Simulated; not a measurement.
# Cs on Ir(111): change of the work function, part 2 of 2

How does one ordered layer of Cs (fcc site) change the work function of Ir(111), and what dipole does each adsorbate carry?

Plane-wave DFT, PBE, built-in PAW.

So far, work function, upper face (eV): step 2 (the clean slab) 5.50; step 3 (the covered slab) 1.54; step 5 (the slab at 0.25 ML, atoms frozen) 1.54; step 6 (the substrate of the 0.25 ML cell alone) 5.52; step 7 (the adsorbate layer of the 0.25 ML cell alone) 2.12.

### 8. Where the charge went at 0.25 ML

This step: plane-wave DFT, PBE, built-in PAW; density difference on adsorption.

The densities of the parts are taken from that of the whole and averaged over planes; the first moment of what is left gives the step in the potential.

Numbers from this step:

```
largest charge moved                 : 0.01178 e/Å²
potential step from the moved charge : -3.970 eV
```

The electron density difference oscillates, so the rows of the table below give means over windows of 1 Å about each position, cut where the curve ends. Its maxima inside the range that stand out by 2 % of the span (Å: e/Å³): 13.0: 0.00127, 13.9: 0.00185, 15.1: 5.4e-4, 15.7: 0.00163, 16.8: 0.0162, 19.8: -5.0e-4. Its minima: 12.6: -4.8e-4, 13.4: -0.00170, 14.5: -0.00155, 15.4: -0.00319, 16.1: -0.00551, 18.2: -0.00674, 20.7: -0.00179.

Planar mean, whole system less its parts. The electron density difference by z; means over each step:

z (Å), electron density difference (e/Å³) and a bar from the least value:
```
        5     0.0000 ########
        6     0.0000 ########
        7     0.0000 ########
        8    -0.0001 ########
        9     0.0000 ########
       10     0.0000 ########
       11     0.0000 ########
       12    -0.0002 ########
       13     0.0000 ########
       14     0.0001 ########
       15    -0.0010 ######
       16     0.0001 ########
       17     0.0123 ##############################
       18    -0.0042 
       19    -0.0044 
       20    -0.0011 ######
       21    -0.0015 #####
       22    -0.0004 #######
       23     0.0000 ########
       24     0.0000 ########
       25     0.0000 ########
       26     0.0000 ########
       27     0.0000 ########
       28     0.0000 ########
```

Planar mean, whole system less its parts. Electrons moved below z against z:

z (Å), electrons moved below z (e/Å²) and a bar from the least value:
```
        5     0.0000 #####
        6     0.0000 #####
        7     0.0000 #####
        8     0.0000 #####
        9     0.0000 #####
       10    -0.0001 #####
       11     0.0000 #####
       12     0.0000 #####
       13     0.0000 #####
       14     0.0003 ######
       15    -0.0003 ####
       16    -0.0020 
       17     0.0076 ########################
       18     0.0099 ##############################
       19     0.0042 ################
       20     0.0024 ###########
       21     0.0008 #######
       22     0.0000 #####
       23    -0.0001 #####
       24    -0.0001 #####
       25     0.0000 #####
       26     0.0000 #####
       27     0.0000 #####
       28     0.0000 #####
```

### 9. Varying the input: accuracy = "high"

This step: plane-wave DFT, PBE, built-in PAW.

System of this step: Cs/Ir(111). The cell holds 17 atoms: 16 Ir and 1 Cs. Its edges and angles: a = 5.431 Å, b = 5.431 Å, c = 28.363 Å, α = 90.0°, β = 90.0°, γ = 60.0°. Vacuum lies along c.

A run with a changed input: it repeats the earlier run at 0.25 ML with accuracy to high; its output block differs too.

input.yaml

```yaml
crystal:
  lattice:
    - [5.4305800796, 0.0, 0.0]
    - [2.7152900398, 4.7030203062, 0.0]
    - [0.0, 0.0, 28.3629784499]
  atoms:
    - { symbol: Ir, position: [0.0, 0.0, 0.3173150526] }
    - { symbol: Ir, position: [0.1666666667, 0.1666666667, 0.3954812099] }
    - { symbol: Ir, position: [0.3333333333, 0.3333333333, 0.4735606542] }
    - { symbol: Ir, position: [0.0, 0.0, 0.5513111682] }
    - { symbol: Ir, position: [0.0, 0.5, 0.3173150526] }
    - { symbol: Ir, position: [0.1666666667, 0.6666666667, 0.3954812099] }
    - { symbol: Ir, position: [0.3333333333, 0.8333333333, 0.4735606542] }
    - { symbol: Ir, position: [0.0, 0.5, 0.5513111682] }
    - { symbol: Ir, position: [0.5, 0.0, 0.3173150526] }
    - { symbol: Ir, position: [0.6666666667, 0.1666666667, 0.3954812099] }
    - { symbol: Ir, position: [0.8333333333, 0.3333333333, 0.4735606542] }
    - { symbol: Ir, position: [0.5, 0.0, 0.5513111682] }
    - { symbol: Ir, position: [0.5, 0.5, 0.3173150526] }
    - { symbol: Ir, position: [0.6666666667, 0.6666666667, 0.3954812099] }
    - { symbol: Ir, position: [0.8333333333, 0.8333333333, 0.4735606542] }
    - { symbol: Ir, position: [0.5, 0.5, 0.5513111682] }
    - { symbol: Cs, position: [0.1666666667, 0.1666666667, 0.6826849474] }
kpoints:
  mp_grid: { grid: [7, 7, 1] }
hamiltonian:
  xc: pbe
scf:
  occupations: { method: fermi_dirac, width: 0.1 }
  convergence: { dr2_threshold: 1.0e-08 }
efield:
  axis: 3
  dipole_correction: true
  ramp_position: 0.97
  ramp_width: 0.06
relax:
  f_tol: 0.02
  max_steps: 60
  constraints: [{ sites: [0, 1, 4, 5, 8, 9, 12, 13] }]
output:
  bader: true
  dos: { projected: true, e_range: [-8, 4] }
  write_potential: true
  write_density: true
  volumetric_format: npy
accuracy: high
```

Command:

```console
$ dft run input.yaml --threads 4 --pin off --max-ram 6144MiB --backend cpu --events-out ev --progress --plain --runs-dir out
```

Wall time 4 min (4 threads of Arm Neoverse V2, shared host); peak memory 3.1 GiB.

Relaxation path:

| step | energy less that of the first step (eV) | largest force component (eV/Å) |
| --- | --- | --- |
| 1 | 0.0000 | 0.6616 |
| 2 | -0.0722 | 0.6448 |
| 3 | -0.1910 | 0.5334 |
| 4 | -0.2740 | 0.2940 |
| 5 | -0.2962 | 0.1216 |
| 6 | -0.2993 | 0.0408 |
| 7 | -0.2996 | 0.0012 |

Forces are held to the 6 operations that the run works with; a distortion that breaks them can't arise in this run.

The atoms that moved most (Å):

```
atom      dx      dy      dz  length
Cs17   0.000   0.000  -0.637   0.637
Ir16   0.000   0.000   0.036   0.036
Ir15   0.000   0.000  -0.015   0.015
 Ir8   0.000   0.011   0.010   0.015
 Ir4  -0.010  -0.006   0.010   0.015
Ir12   0.010  -0.006   0.010   0.015
 Ir3   0.001   0.000   0.010   0.010
Ir11  -0.001   0.000   0.010   0.010
```

The relaxed structure:

```
Ir Cs
1.0
     5.43058    0.00000    0.00000
     2.71529    4.70302    0.00000
     0.00000    0.00000   28.36298
Ir Cs
16 1
Direct
  0.00000 0.00000 0.31732
  0.16667 0.16667 0.39548
  0.33342 0.33342 0.47392
  0.99881 0.99881 0.55168
  0.00000 0.50000 0.31732
  0.16667 0.66667 0.39548
  0.33342 0.83317 0.47392
  0.99881 0.50238 0.55168
  0.50000 0.00000 0.31732
  0.66667 0.16667 0.39548
  0.83317 0.33342 0.47392
  0.50238 0.99881 0.55168
  0.50000 0.50000 0.31732
  0.66667 0.66667 0.39548
  0.83333 0.83333 0.47302
  0.50000 0.50000 0.55259
  0.16667 0.16667 0.66022
```

This step gave:

| Quantity | Value |
| --- | --- |
| energy at zero smearing | -196630.0239 eV |
| work function, upper face | 1.540 eV |
| dipole along the normal | 0.5607 e·Å |
| step between the vacuum levels | -3.973 eV |

The density of states has structure finer than the step of the table below, so its rows give means over 0.25 eV, whole bins alone (the curve runs from -8 to 1.98 eV). Peaks (eV: height): -3.970: 43.8, -3.580: 42.8, -3.460: 49.9, -3.280: 42.4, -2.950: 41.4, -2.080: 50.1, -1.950: 35.7.

The density of states by energy, zero at the Fermi level; means over each step:

| energy (eV) | density of states (states/eV a cell) |
| --- | --- |
| -7.75 | 3.27 |
| -7.50 | 10.5 |
| -7.25 | 13.5 |
| -7.00 | 9.87 |
| -6.75 | 14.4 |
| -6.50 | 18.7 |
| -6.25 | 19.0 |
| -6.00 | 18.4 |
| -5.75 | 12.4 |
| -5.50 | 13.0 |
| -5.25 | 17.6 |
| -5.00 | 15.5 |
| -4.75 | 18.4 |
| -4.50 | 13.3 |
| -4.25 | 16.9 |
| -4.00 | 22.9 |
| -3.75 | 23.0 |
| -3.50 | 31.6 |
| -3.25 | 27.0 |
| -3.00 | 29.6 |
| -2.75 | 22.2 |
| -2.50 | 15.6 |
| -2.25 | 11.9 |
| -2.00 | 30.8 |
| -1.75 | 16.4 |
| -1.50 | 13.1 |
| -1.25 | 19.0 |
| -1.00 | 21.3 |
| -0.75 | 23.3 |
| -0.50 | 17.9 |
| -0.25 | 17.0 |
| 0.00 | 18.2 |
| 0.25 | 19.3 |
| 0.50 | 23.0 |
| 0.75 | 27.8 |
| 1.00 | 18.3 |
| 1.25 | 12.6 |
| 1.50 | 10.7 |
| 1.75 | 8.43 |

Projected DOS per atom over height of the atomic layer and energy from the Fermi level. Layers: Ir4 Ir4 Ir4 Ir4 Cs from below.

Ten even steps from '_' (0.01 states/eV) to '@' (2.15 states/eV), each cell a mean:
```
......::::
::::::::::
++####++--
**++++++--
++====++..
**==--**__
%%==++##__
++----==__
##++++##..
==::::==__
@@====@@__
%%****%%__
####**##__
==++++==__
--====--__
==++++==__
--------__
==++++==__
==****==__
..++++..__
..++==..__
__....____
```
Columns: height of the atomic layer (Å) from 9 to 18.7 (not evenly spaced); rows upwards: energy from the Fermi level (eV) from -7.96 to 1.95.

| quantity | this run | earlier run | difference |
| --- | --- | --- | --- |
| work function, upper face (eV) | 1.540 | 1.540 | -2.0e-4 |
| work function, lower face (eV) | 5.513 | 5.512 | 1.7e-4 |
| dipole along the normal (e·Å) | 0.5607 | 0.5607 | 5.0e-5 |

Nothing in the table moves by 0.01 in its unit (for the dipole 0.5 % and 5e-5 e·Å).

### 10. The same run with other settings: crystal.symmetry = {"detect": false}

System of this step: Ir(111). The cell holds 4 atoms: 4 Ir. Cell: a = 2.715 Å, b = 2.715 Å, c = 24.651 Å, α = 90.0°, β = 90.0°, γ = 60.0°. Vacuum lies along c.

Another changed input: it repeats the earlier run at 0 ML with crystal.symmetry to detect: false.

input.yaml, the sections that differ from step 9:

```yaml
crystal:
  lattice:
    - [2.7152900398, 0.0, 0.0]
    - [1.3576450199, 2.3515101531, 0.0]
    - [0.0, 0.0, 24.6510751011]
  atoms:
    - { symbol: Ir, position: [0.0, 0.0, 0.3650956383] }
    - { symbol: Ir, position: [0.3333333333, 0.3333333333, 0.4550318794] }
    - { symbol: Ir, position: [0.6666666667, 0.6666666667, 0.5449681206] }
    - { symbol: Ir, position: [0.0, 0.0, 0.6349043617] }
  symmetry: { detect: false }
kpoints:
  mp_grid: { grid: [13, 13, 1] }
relax:
  f_tol: 0.02
  max_steps: 60
  constraints: [{ sites: [0, 1] }]
output:
  write_potential: true
  write_density: true
  volumetric_format: npy
# hamiltonian, scf, efield: as in step 9
# accuracy: removed
```

The job ended after 34 s (4 threads; peak memory 0.69 GiB; 2.2 min of CPU time).

Step by step:

| step | energy less that of the first step (eV) | largest force component (eV/Å) |
| --- | --- | --- |
| 1 | 0.0000 | 0.1654 |
| 2 | 0.0024 | 0.2708 |
| 3 | -0.0017 | 0.0009 |

Relaxation step 2 was tried and not accepted.

The atoms that moved most (Å):

```
atom     dx     dy      dz  length
 Ir4  0.000  0.000  -0.014   0.014
```

Final coordinates:

```xyz
4
Lattice="2.7153 0.0000 0.0000 1.3576 2.3515 0.0000 0.0000 0.0000 24.6511" Properties=species:S:1:pos:R:3
Ir    0.0000    0.0000    9.0000
Ir    1.3576    0.7838   11.2170
Ir    2.7152    1.5678   13.4318
Ir    0.0001    0.0001   15.6373
```

Numbers from this step:

```yaml
energy_at_zero_smearing: -47739.4350 eV
work_function_upper_face: 5.495 eV
dipole_along_the_normal: 2.29e-4 e·Å
```

| quantity | this run | earlier run | difference |
| --- | --- | --- | --- |
| work function, upper face (eV) | 5.495 | 5.495 | 1.7e-4 |
| dipole along the normal (e·Å) | 2.29e-4 | 2.37e-4 | -7.9e-6 |

Nothing in the table moves by 0.01 in its unit (for the dipole 0.5 % and 5e-5 e·Å). The run took 26 SCF cycles against 24.

First to last step the energy falls by 0.002 eV; the largest move, 0.014 Å, is that of Ir4.

### 11. Outcome

| Item | Value |
| --- | --- |
| work function of the clean face | 5.50 eV |
| work function at 0.25 ML | 1.54 eV |
| dipole per adsorbate at 0.25 ML, positive end outwards | 2.69 D |
| step of the potential from the moved charge at 0.25 ML, upper less lower side, atoms held | -3.97 eV |

What this shows: Cs lowers the work function of Ir(111) at the lowest coverage, by 3.96 eV: the adsorbate layer has its positive end outwards. One coverage alone was completed, so no trend follows. The slab has 4 layers, at the tabulated experimental lattice constant, one starting site was run, and quantum-size effects of a slab this thin can reach one or two tenths of an eV.

[Logs are printed without paths, hosts, clocks, repeated set-up lines and the standing remarks that a program may print on its own settings, such as how far it seeks lower states.]

[Hosts, paths, dates, database ids (printed as entryN), source tags and the programs' standing remarks are cut or masked in the printed files.]

[Maps of the electrostatic potential energy from the program leave out the sawtooth potential of an applied field or a dipole correction, so their vacuum need not be flat; planar profiles and work functions include it.]

[The density of states shown here was stored with 400 of the rows of the run's finer table, so its peaks can read low, often by over a quarter, or be missed, and its means over a window can be off by a tenth or more.]
